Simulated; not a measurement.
# Calculated records

### SmBiPt, from a guessed structure to a relaxed one

Symmetry: P-6m2, No. 187, hexagonal system. The conventional cell has a = 4.765 Å, b = 4.765 Å, c = 4.026 Å, α = 90.00°, β = 90.00°, γ = 120.00°. Bi has 3 Pt at 2.75 Å and 6 Sm at 3.41 Å nearest. Nearest to Pt lie 3 Bi at 2.75 Å and 6 Sm at 3.41 Å. Nearest to Sm lie 6 Pt at 3.41 Å and 6 Bi at 3.41 Å. Farther neighbours are not listed.

```xyz
3
Lattice="4.7647 0.0000 0.0000 -2.3823 4.1263 0.0000 0.0000 0.0000 4.0261" Properties=species:S:1:pos:R:3 pbc="T T T"
Bi    0.0000    2.7509    2.0131
Pt    0.0000    0.0000    2.0131
Sm    2.3823    1.3754    0.0000
```

```yaml
method: DFT, PBE, plane-wave PAW, default files, scalar-relativistic, ferromagnetic start, cell and ions relaxed at zero pressure (and 1 further level or step)
program: unnamed code
settings_of_one_run: cutoff 420 eV, 7×7×6 k-mesh, Fermi-Dirac occupations, smearing width 0.05 eV, collinear spin, starting moments 0 0 5 μB
cost: 2 runs, 86 s in all on 4 threads of Intel Xeon Platinum 8488C (Sapphire Rapids), shared host (the runs of this entry)
notes: In doubt: a part-filled 4f shell, where there is one, can sit in one of many states, so energies may not be the lowest and differences between runs may mislead; derivatives with an open 4f shell can jump between states, which bears on forces and vibrations. The run is spin-polarised, with a total moment of 5.70 μB a cell (absolute 5.87). The program’s warnings: given moment on shells. The f shell may be open and has no Hubbard U, so its place in energy and the volume are uncertain. Bands cross the Fermi level, so it is a metal or semimetal at this level. Spin-orbit coupling is left out, which can matter for elements this heavy.
space_group_relaxed: P-6m2
conventional_cell: a = 4.765, b = 4.765, c = 4.026 Å; α = 90.0°, β = 90.0°, γ = 120.0°
volume_per_atom: 26.39 Å³ (guess 24.25)
total_moment: 5.70 μB in the cell of 3 atoms
```

SmBiPt relaxes to P-6m2 with a = 4.765, b = 4.765 and c = 4.026 Å. The guessed volume was 8 % too small.

[Logs are printed without paths, hosts, clocks, repeated set-up lines and the standing remarks that a program may print on its own settings, such as how far it seeks lower states.]

[Hosts, paths, dates, database ids (printed as entryN), source tags and the programs' standing remarks are cut or masked in the printed files.]
